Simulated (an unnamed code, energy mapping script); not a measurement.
# GdTe in the rock-salt structure: energy mapping under PBE+U (6 eV)

Wanted: the magnetic order of GdTe in the rock-salt structure, its couplings and an estimate of its ordering temperature, by PBE+U (6 eV).

Program: the unnamed code. Level of theory: PBE with U = 6 eV on Gd f, ortho-atomic projectors; plane waves, U on orthogonalised atomic orbitals unless named otherwise, collinear spin, no spin–orbit coupling. Results are calculated unless marked as measured.

### Step 1. The starting structure

The structure is cubic, space group Fm-3m (No. 225). Conventional cell: a = 6.236 Å, b = 6.236 Å, c = 6.236 Å, α = 90.00°, β = 90.00°, γ = 90.00°. Nearest to Gd lie 6 Te at 3.12 Å. Te has 6 Gd at 3.12 Å nearest. rocksalt prototype, lattice guessed from radii. Farther neighbours and most contacts between anions are not listed.

As a file:

```cif
data_structure
_symmetry_space_group_name_H-M 'P 1'
_symmetry_Int_Tables_number 1
_cell_length_a 4.4094
_cell_length_b 4.4094
_cell_length_c 4.4094
_cell_angle_alpha 60.000
_cell_angle_beta 60.000
_cell_angle_gamma 60.000
_cell_volume 60.62
loop_
_atom_site_label
_atom_site_type_symbol
_atom_site_fract_x
_atom_site_fract_y
_atom_site_fract_z
_atom_site_occupancy
Gd1 Gd 0.00000 0.00000 0.00000 1
Te2 Te 0.50000 0.50000 0.50000 1
```

This cell was built for the study (rocksalt prototype, lattice guessed from radii), not taken from an experiment; the compound need not form in this structure.

The cell was relaxed beforehand in the unnamed code under PBE with U = 6 eV on Gd f, ortho-atomic projectors, from parallel moments.

A Hubbard U penalises fractional filling of the shell. It raises the cost of virtual hops to the neighbours, so couplings that rest on such hops usually weaken.

### Step 2. A first run with parallel moments

One run in the crystal's own cell, under PBE with U = 5.4 eV on Gd f, ortho-atomic projectors, shows which elements keep a moment. Transition or f elements with 0.3 μB or more enter the spin model; moments induced on other atoms do not.

Input file input.yaml:

```yaml
crystal:
  lattice:
    - [0.0, 3.117913849, 3.117913849]
    - [3.117913849, 0.0, 3.117913849]
    - [3.117913849, 3.117913849, 0.0]
  atoms:
    - { symbol: Gd, position: [0.0, 0.0, 0.0], spin: 7.0 }
    - { symbol: Te, position: [0.5, 0.5, 0.5] }
magnetization:
  spin_polarized: true
kpoints:
  mp_grid: { grid: [7, 7, 7] }
hamiltonian:
  xc: pbe
  hubbard:
    sites: [{ species: Gd, l: f, u_eff: 5.4 }]
    projectors: ortho-atomic
scf:
  occupations: { method: fermi_dirac, width: 0.05 }
output:
  eigenvalues: true
```

Command:

```console
$ dft run input.yaml --threads 4 --pin off --max-ram 8192MiB --backend cpu --events-out ev --progress --plain --runs-dir out
```

Numbers of over 12 decimals in the logs are rounded to 6 here.

What it wrote:

```text
Engine: dft, aarch64-unknown-linux-gnu
Pseudopotentials: kind: paw
Pseudopotential: Gd, paw, valence charge 18, recommended cutoff 420 eV (normal), Gd.paw
Pseudopotential: Te, paw, valence charge 16, recommended cutoff 420 eV (normal), Te.paw
Functional definition: PBE
  parameter kappa = 0.804
  parameter beta = 0.066725
  exchange = pbe_x(kappa = kappa, mu = beta*pi^2/3)
  correlation = pbe_c(beta = beta)
Crystal: 2 atoms, lattice volume = 60.621 Å³
Basis set: ecut = 420 eV, 1243 PW (Γ)
Bands: 25, of which v1, the nominal top of the filled ones, is band 17 counted from 1 (16 counted from 0)
Symmetry: 48 space group operations
Space group: Fm-3m (ITA 225), of the structure as read, at distance tolerance 3.9e-5 Å
Magnetic group: BNS 225.116 (UNI 1618), of the structure as read, at distance tolerance 3.9e-5 Å
k-points: 20 of 343
Non-local potential: Gd, projectors of the file, l = 0: 3, l = 1: 2, l = 2: 2, l = 3: 3
Non-local potential: Te, projectors of the file, l = 0: 2, l = 1: 2, l = 2: 2, l = 3: 2
PAW form: soft (Blöchl's): semilocal exchange-correlation on the pseudo side does not see the compensation charge
PAW one-centre angular grid: Gd, 590 points (default); XC on 64 Gauss nodes
PAW one-centre angular grid: Te, 590 points (default); XC on 64 Gauss nodes
Initial density: superposition of atomic densities (chi_scale 0.1, normalization cell, long waves kept (reshape's long-wave potential 0.00 eV rms))
Starting moments: Σ|m| = 7 μB on 1 of 2 sites
Initial wavefunctions: pseudopotential atomic-orbital guess
Functional: x = pbe(κ = 0.804, μ = 0.219515), c = pbe(β = 0.066725)
SCF iter   1: F=—  HF=-16314.873627 eV  |F-HF|=—  |Δ(HF+E_count)|=         —  Δρ=3.03e-2 (↑3.03e-2 ↓2.02e-2)  dr2=2.01e0  dr2_m=1.37e-1  M=6.987 μB ∫|m|=7.087 μB  β_m=0.30  ethr=3.10e-3  ⟨swp⟩=6.2  Hψ=9797  notcnv=0  defer=2
Mixer restart at iter 1: flushing history
automatic band count: the SCF goes on with 29 bands, as 25 were too few: the levels above may hold too much charge
preconditioner: auto → Kerker (q_TF=auto, 2.478 Å⁻¹)  [metal: Δε(μ)=0.051 eV  Ē_g=10.308 eV  σ=0.050 eV  W_gap=0.25  n_scr=14 (ndim 8)  ℏωp=19.1 eV  f_vac=0.000  D(μ)=4.18/eV (n_scr^D=58)]
spin=Collinear: Kerker preconditioning applied to the charge; magnetization (m = ρ↑ − ρ↓) channel mixes plain (no charge-response kernel on spin).
SCF iter   2: F=—  HF=-16314.476901 eV  |F-HF|=—  |Δ(HF+E_count)|=   3.97e-1  Δρ=1.95e-2 (↑1.95e-2 ↓1.84e-2)  dr2=8.18e-1  dr2_m=9.58e-2  M=7.022 μB ∫|m|=7.115 μB  β_m=0.53  ethr=3.10e-3  ⟨swp⟩=2.3  Hψ=1720  notcnv=0  defer=112
[...]
SCF iter   7: F=—  HF=-16314.681205 eV  |F-HF|=—  |Δ(HF+E_count)|=   3.56e-4  Δρ=8.07e-5 (↑6.37e-5 ↓8.07e-5)  dr2=1.02e-5  dr2_m=1.21e-6  M=7.296 μB ∫|m|=7.394 μB  β_m=0.94  ethr=5.86e-7  ⟨swp⟩=2.0  Hψ=1834  notcnv=0  defer=105
SCF iter   8: F=—  HF=-16314.681214 eV  |F-HF|=—  |Δ(HF+E_count)|=   8.94e-6  Δρ=3.12e-5 (↑2.33e-5 ↓3.12e-5)  dr2=1.32e-6  dr2_m=2.21e-7  M=7.297 μB ∫|m|=7.395 μB  β_m=0.97  ethr=3.00e-8  ⟨swp⟩=2.0  Hψ=1411  notcnv=0  defer=105
SCF iter   9: F=—  HF=-16314.681216 eV  |F-HF|=—  |Δ(HF+E_count)|=   1.76e-6  Δρ=7.12e-6 (↑7.12e-6 ↓6.28e-6)  dr2=9.00e-8  dr2_m=1.07e-8  M=7.298 μB ∫|m|=7.396 μB  β_m=0.98  ethr=3.87e-9  ⟨swp⟩=2.2  Hψ=1797  notcnv=0  defer=105
SCF iter  10: F=-16314.681216 eV  HF=-16314.681216 eV  |F-HF|=5.29e-9  |Δ(HF+E_count)|=   5.44e-8  Δρ=4.89e-6 (↑1.91e-6 ↓4.89e-6)  dr2=1.52e-8  dr2_m=4.45e-9  M=7.298 μB ∫|m|=7.396 μB  ethr=2.65e-10  ⟨swp⟩=6.6  Hψ=4708  notcnv=0
SCF 1 converged in 10 iterations: F = -16314.681216 eV  dr2 = 1.52e-8
[...]
the search or the solves at the SCF's close seem to have found levels that the self-consistency loop had missed (the run counts 2). By its estimate they hold under 1e-12 electrons; where the run keeps them, the occupations were computed again with them
SCF converged after 10 iterations
Magnetization: 7.2982 μB (20.6491 up, 13.3509 down)
Absolute magnetization: 7.3969 μB (∫|ρ↑−ρ↓|, with the PAW one-centre terms)
Spin contamination: 0.0120 ħ² per cell (⟨S²⟩ above its minimum at these occupations)
Per-site moments (μB) at R_I (Å): [(7.153905, 1.286139), (-0.047104, 1.286139)]
Free energy (F): -16314.681216 eV
Harris-Foulkes:  -16314.681216 eV  (|F-HF|=5.29e-9)
Internal energy: -16314.671978 eV  (E = F + TS)
E sigma→0 (E₀):  -16314.676597 eV
Entropy (-TS):   -0.009238 eV (-4.619 meV/atom)
Fermi energy:    13.019229 eV
--- Per-component energies (eV) ---
  E_band       = -277.744515
  E_kinetic    = 586.723478
  E_local      = -3244.238910  (includes V_loc(G=0)·N_el)
  E_nonlocal   = -25.081136
  E_hartree    = 1632.770758
  E_xc         = -359.577410
  E_vxc        = -359.833977  (∫ρ·V_xc dr)
  E_hubbard    = 0.106479  (on-site DFT+U / exact-exchange correction)
  E_vhub       = -18.758558  (the Hubbard potential's part of the band-sum identity)
  E_paw        = -11110.346896  (= ΣΔE_a)
  E_vpaw       = -482.105449  (= ΣTr[D̂ρ^β])
  E_aug_tail   = -0.000200  (compensation charges beyond the density's cutoff)
  E_ewald      = -3795.028142
  E_smearing   = -0.009238  (= −TS)
  E_closure    = 0.000000  (closes the sum)
  Σ components = -16314.681216   (vs F -16314.681216, Δ=0.00e0)
--- Band table (eV; the first three rows and the last of 40) ---
  k-point 0 ↑: bands = [... 13 lower, 3.8615, 3.8898, 3.8898, 3.8898, 10.9015, 10.9015, 10.9015, 12.4472, ... 8 higher]
  k-point 1 ↑: bands = [... 13 lower, 3.8652, 3.8847, 3.8847, 3.8901, 9.6357, 10.2020, 10.2020, 12.7334, ... 8 higher]
  k-point 2 ↑: bands = [... 13 lower, 3.8740, 3.8740, 3.8755, 3.8907, 7.9934, 9.3379, 9.3379, 13.1243, ... 8 higher]
  k-point 19 ↓: bands = [... 13 lower, 13.5106, 14.2191, 14.5051, 14.5111, 14.5186, 14.5853, 14.6067, 14.7087, ... 8 higher]
Occupation matrices written to <dir>
```

Run time: 1.8 s. Hardware: 4 threads of Arm Neoverse V2, shared host; peak memory 0.43 GiB.

In the SCF lines HF is the Harris–Foulkes energy and dr2 the Hartree energy of the density residual, in eV; the loop may stop once dr2 is under the threshold and the program's other checks hold. Hψ counts applications of the Hamiltonian.

Spin moment in the sphere by atom:

| atom | spin moment in the sphere (μB) |
| --- | --- |
| Gd1 | 7.15 |
| Te2 | -0.05 |

The run ends ferromagnetic; Gd carries the moments.

### Step 3. One set of occupation matrices for all orders

A corrected shell can settle in several orbital fillings. One parallel run, with an occupation width a fifth wider than the orders use, therefore is to supply the occupation matrices. All orders start from them.

input.yaml, the sections that differ from step 2:

```yaml
kpoints:
  mp_grid: { grid: [10, 10, 10] }
hamiltonian:
  xc: pbe
  hubbard:
    sites: [{ species: Gd, l: f, u_eff: 6.0 }]
    projectors: ortho-atomic
scf:
  occupations: { method: fermi_dirac, width: 0.06 }
# crystal, magnetization, output: as in step 2
```

What it wrote:

```text
[...]
Crystal: 2 atoms, lattice volume = 60.621 Å³
Basis set: ecut = 420 eV, 1243 PW (Γ)
Bands: 25, of which v1, the nominal top of the filled ones, is band 17 counted from 1 (16 counted from 0)
Symmetry: 48 space group operations
[...]
k-points: 47 of 1000
[...]
Starting moments: Σ|m| = 7 μB on 1 of 2 sites
[...]
SCF iter   1: F=—  HF=-16314.784744 eV  |F-HF|=—  |Δ(HF+E_count)|=         —  Δρ=3.03e-2 (↑3.03e-2 ↓2.08e-2)  dr2=1.95e0  dr2_m=1.50e-1  M=6.991 μB ∫|m|=7.099 μB  β_m=0.30  ethr=3.10e-3  ⟨swp⟩=6.3  Hψ=22925  notcnv=0  defer=1
[...]
SCF iter  10: F=-16314.671350 eV  HF=-16314.671350 eV  |F-HF|=4.37e-10  |Δ(HF+E_count)|=   2.99e-8  Δρ=1.63e-6 (↑9.42e-7 ↓1.63e-6)  dr2=2.16e-9  dr2_m=5.79e-10  M=7.304 μB ∫|m|=7.396 μB  ethr=8.29e-11  ⟨swp⟩=6.8  Hψ=10916  notcnv=0
SCF 1 converged in 10 iterations: F = -16314.671350 eV  dr2 = 2.16e-9
[...]
SCF converged after 10 iterations
Magnetization: 7.3044 μB (20.6522 up, 13.3478 down)
Absolute magnetization: 7.3965 μB (∫|ρ↑−ρ↓|, with the PAW one-centre terms)
[...]
Per-site moments (μB) at R_I (Å): [(7.157696, 1.286139), (-0.043755, 1.286139)]
Free energy (F): -16314.671350 eV
[...]
Internal energy: -16314.655907 eV  (E = F + TS)
E sigma→0 (E₀):  -16314.663629 eV
Entropy (-TS):   -0.015443 eV (-7.722 meV/atom)
Fermi energy:    13.000942 eV
[...]
--- Band table (eV; the first three rows and the last of 94) ---
  k-point 0 ↑: bands = [... 13 lower, 3.5275, 3.5558, 3.5558, 3.5558, 10.9023, 10.9023, 10.9023, 12.4434, ... 8 higher]
  k-point 1 ↑: bands = [... 13 lower, 3.5293, 3.5532, 3.5532, 3.5559, 10.1516, 10.4906, 10.4906, 12.6089, ... 8 higher]
  k-point 2 ↑: bands = [... 13 lower, 3.5344, 3.5466, 3.5466, 3.5563, 8.9408, 9.8229, 9.8229, 12.8508, ... 8 higher]
  k-point 46 ↓: bands = [... 13 lower, 13.3425, 14.4576, 14.7813, 14.7837, 14.7873, 14.7927, 14.8796, 14.9838, ... 8 higher]
Occupation matrices written to <dir>
```

Wall time 3.6 s (4 threads); peak memory 0.53 GiB; 12 s of CPU time.

This step gave:

```
final state                       : ferromagnetic
electrons in the corrected shells : 7.021 e
largest moment                    : 7.158 μB
```

### Step 4. Parallel start in cell A (4 atoms)

The parallel order is the zero of energy for this cell and mesh.

Input file input.yaml:

```yaml
crystal:
  lattice:
    - [0.0, -3.117913849, -3.117913849]
    - [0.0, 3.117913849, -3.117913849]
    - [6.235827698, 0.0, 0.0]
  atoms:
    - { symbol: Gd, position: [0.5, 0.5, 0.5], spin: 7.0 }
    - { symbol: Gd, position: [0.0, 0.0, 0.0], spin: 7.0 }
    - { symbol: Te, position: [0.5, 0.5, 0.0] }
    - { symbol: Te, position: [0.0, 0.0, 0.5] }
magnetization:
  spin_polarized: true
kpoints:
  mp_grid: { grid: [8, 8, 6] }
hamiltonian:
  xc: pbe
  hubbard:
    sites:
      - { species: Gd, l: f, u_eff: 6.0 }
      - { site: 0, l: f, u_eff: 6.0, starting_ns: [{ spin: up, occupation_matrix: gd1_major }, { spin: down, occupation_matrix: gd1_minor }] }
      - { site: 1, l: f, u_eff: 6.0, starting_ns: [{ spin: up, occupation_matrix: gd1_major }, { spin: down, occupation_matrix: gd1_minor }] }
    projectors: ortho-atomic
    occupation_matrices:
      gd1_major:
        matrix:
          - [0.999, 0.0, 0.0, 0.0, 0.0, 0.0, 0.0]
          - [0.0, 0.999, 0.0, 0.0, 0.0, 0.0, 0.0]
          - [0.0, 0.0, 0.999, 0.0, 0.0, 0.0, 0.0]
          - [0.0, 0.0, 0.0, 0.999, 0.0, 0.0, 0.0]
          - [0.0, 0.0, 0.0, 0.0, 0.999, 0.0, 0.0]
          - [0.0, 0.0, 0.0, 0.0, 0.0, 0.999, 0.0]
          - [0.0, 0.0, 0.0, 0.0, 0.0, 0.0, 0.999]
      gd1_minor:
        matrix:
          - [0.006, 0.0, 0.0, 0.0, 0.0, 0.0, 0.0]
          - [0.0, 0.004, 0.0, 0.0, 0.0, -0.002, 0.0]
          - [0.0, 0.0, 0.004, 0.0, 0.0, 0.0, 0.002]
          - [0.0, 0.0, 0.0, 0.003, 0.0, 0.0, 0.0]
          - [0.0, 0.0, 0.0, 0.0, 0.001, 0.0, 0.0]
          - [0.0, -0.002, 0.0, 0.0, 0.0, 0.005, 0.0]
          - [0.0, 0.0, 0.002, 0.0, 0.0, 0.0, 0.005]
scf:
  occupations: { method: fermi_dirac, width: 0.05 }
output:
  eigenvalues: true
  write_density: true
  write_potential: true
  elf: true
  volumetric_format: npy
```

What it wrote:

```text
Warning: crystal.symmetry: narrowed to the stabiliser of the occupation matrices — unitary ops 32 → 16; lowered by the specified shells (site 0, l: f), (site 1, l: f); largest admitted image defect 4.4e-16, smallest excluded 5.6e-4 — at a rounding scale rather than a splitting's, so precision (not physics) most likely lowered the group: (i) a fixed point transcribed at too few decimals — re-emit the block at full precision (to 7 decimals or more, rounded to nearest) from a symmetrised source (a converged report's `n_mat` / `n_mat_spinor`) (of a frozen-density pass: in the run whose state it reads); [rest of the remark cut]
[...]
Crystal: 4 atoms, lattice volume = 121.242 Å³
Basis set: ecut = 420 eV, 2405 PW (Γ)
Bands: 50, of which v1, the nominal top of the filled ones, is band 34 counted from 1 (33 counted from 0)
Symmetry: 16 space group operations
k-points: 84 of 384
[...]
Starting moments: Σ|m| = 14 μB on 2 of 4 sites
[...]
SCF iter   1: F=—  HF=-32629.979211 eV  |F-HF|=—  |Δ(HF+E_count)|=         —  Δρ=3.95e-2 (↑3.27e-2 ↓3.95e-2)  dr2=2.67e0  dr2_m=1.02e0  M=14.554 μB ∫|m|=14.685 μB  β_m=1.00  ethr=3.10e-3  ⟨swp⟩=6.4  Hψ=30866  notcnv=0  defer=2
[...]
SCF iter   5: F=—  HF=-32629.326686 eV  |F-HF|=—  |Δ(HF+E_count)|=   8.50e-3  Δρ=7.67e-4 (↑7.67e-4 ↓7.07e-4)  dr2=2.00e-3  dr2_m=2.23e-5  M=14.701 μB ∫|m|=14.872 μB  β_m=0.30  ethr=8.32e-6  ⟨swp⟩=2.9  Hψ=15542  notcnv=0  defer=383
[...]
spin-set hold released at iteration 5 (site moments contracting): the magnetisation degrees of freedom join the quasi-Newton model from the next iteration; the mixer history was flushed
SCF iter   6: F=—  HF=-32629.334894 eV  |F-HF|=—  |Δ(HF+E_count)|=   8.21e-3  Δρ=5.40e-4 (↑5.40e-4 ↓4.74e-4)  dr2=1.00e-3  dr2_m=2.52e-5  M=14.701 μB ∫|m|=14.872 μB  β_m=0.65  ethr=2.94e-6  ⟨swp⟩=2.5  Hψ=13547  notcnv=0  defer=383
[...]
SCF iter  12: F=-32629.343987 eV  HF=-32629.343987 eV  |F-HF|=1.06e-9  |Δ(HF+E_count)|=   2.31e-8  Δρ=6.16e-7 (↑6.16e-7 ↓6.10e-7)  dr2=2.41e-9  dr2_m=1.71e-11  M=14.708 μB ∫|m|=14.878 μB  ethr=1.36e-10  ⟨swp⟩=1.1  Hψ=21816  notcnv=0
SCF 1 converged in 12 iterations: F = -32629.343987 eV  dr2 = 2.41e-9
[...]
SCF converged after 12 iterations
an eigenvalue changed by more than its tolerance at an iteration that met the thresholds in force, so the SCF went on 1 time: the last check found none over its tolerance
Magnetization: 14.7079 μB (41.3539 up, 26.6461 down)
Absolute magnetization: 14.8795 μB (∫|ρ↑−ρ↓|, with the PAW one-centre terms)
[...]
Per-site moments (μB) at R_I (Å): [(7.175697, 1.286139), (7.175697, 1.286139), (-0.040443, 1.286139), (-0.040443, 1.286139)]
Free energy (F): -32629.343987 eV
[...]
Internal energy: -32629.325352 eV  (E = F + TS)
E sigma→0 (E₀):  -32629.334670 eV
Entropy (-TS):   -0.018635 eV (-4.659 meV/atom)
Fermi energy:    13.008244 eV
[...]
--- Specified on-site occupations, and those of the state reported ---
  electrons in the specified blocks: 14.0420 specified, 14.0410 found
  site 1 (l=f) ↓: largest change of an orbital's occupation 0.0005; electrons 0.0280 specified, 0.0270 found; spectral distance 0.0009
[...]
site 0 (l=f) ↑: largest change of an orbital's occupation 0.0001; electrons 6.9930 specified, 6.9935 found; spectral distance 0.0002
[...]
--- Band table (eV; the first three rows and the last of 168) ---
  k-point 0 ↑: bands = [... 30 lower, 3.5526, 3.5548, 3.5551, 3.5551, 8.1337, 9.8442, 9.8442, 10.8996, ... 12 higher]
  k-point 1 ↑: bands = [... 30 lower, 3.5508, 3.5529, 3.5537, 3.5537, 8.0013, 9.8513, 9.8513, 10.0216, ... 12 higher]
  k-point 2 ↑: bands = [... 30 lower, 3.5458, 3.5479, 3.5496, 3.5496, 7.8636, 8.8604, 9.8968, 9.8968, ... 12 higher]
  k-point 83 ↓: bands = [... 30 lower, 14.7856, 14.7856, 14.7900, 14.7900, 14.7931, 14.7931, 14.7931, 14.7931, ... 12 higher]
Occupation matrices written to <dir>
```

The job ended after 21 s (4 threads; peak memory 1.1 GiB; 80 s of CPU time).

Spin moment in the sphere by atom:

| atom | spin moment in the sphere (μB) |
| --- | --- |
| Gd1 | 7.18 |
| Gd2 | 7.18 |
| Te3 | -0.04 |
| Te4 | -0.04 |

The run ends ferromagnetic.

Spin density in the ac plane of the conventional cell at fractional y = 0.000, with atoms of Gd and Te within 0.2 Å of it.

Ten even steps from '0' (0 e/Å³) to '9' (13 e/Å³), each cell a mean:
```
72000000000000015
10000000000000001
00000000000000000
00000000000000000
00000000000000000
00000000000000000
00000000100000000
00000002740000000
00000004971000000
00000001420000000
00000000000000000
00000000000000000
00000000000000000
00000000000000000
00000000000000000
31000000000000002
93000000000000017
```
Columns run along a (6.2 Å), rows up along c (6.2 Å), edges of the conventional cell, whose origin can differ from the input's. Atoms in or near the plane, at fractional coordinates: Gd at (0.50, 0.50), Gd at (0.00, 0.00), Te at (0.00, 0.50), Te at (0.50, 0.00).

ELF in the ac plane of the conventional cell at fractional y = 0.000, with atoms of Gd and Te within 0.2 Å of it. It is the smooth field of the valence electrons, not physical close to the nuclei.

Ten even steps from '_' (0.02) to '@' (0.80), each cell a mean:
```
##@@##::==##++::____==##**::++@@%%
@@@@++..--####++--==**##**..--##@@
++==....--**%%##**######++....--++
::......::==**********++--......::
****++--::....::::::......--++****
####%%**--....==++==::....++######
--++####--..++@@@@@@##::..**##**==
__::**##--::%%@@##%%@@==::**##==__
__..++##----%%@@==##@@++::****--__
..--**##--::##@@@@@@@@==::**##++::
++**####--..--##%%%%++....**%%##++
######++::....::--::......==**####
====--::::::----------::::::----==
::::....::++##########**--......::
%%**--..--####**++**##%%++....++%%
@@@@**::==##**--..::++##**..==@@@@
==@@%%::==##++..____--##**::++@@##
```
Columns run along a (6.2 Å), rows up along c (6.2 Å), edges of the conventional cell, whose origin can differ from the input's. Atoms in or near the plane, at fractional coordinates: Gd at (0.50, 0.50), Gd at (0.00, 0.00), Te at (0.00, 0.50), Te at (0.50, 0.00).

[end of part 1 of 3]

[Logs and program files are shortened in this print: banners, set-up blocks, solver, clock and traceback lines can be left out without a mark of their own.]

[Logs are printed without paths, hosts, clocks, repeated set-up lines and the standing remarks that a program may print on its own settings, such as how far it seeks lower states.]

[Hosts, paths, dates, database ids (printed as entryN), source tags and the programs' standing remarks are cut or masked in the printed files.]

[Where a cell is said to come from a database of computed structures, the database is the Materials Project.]
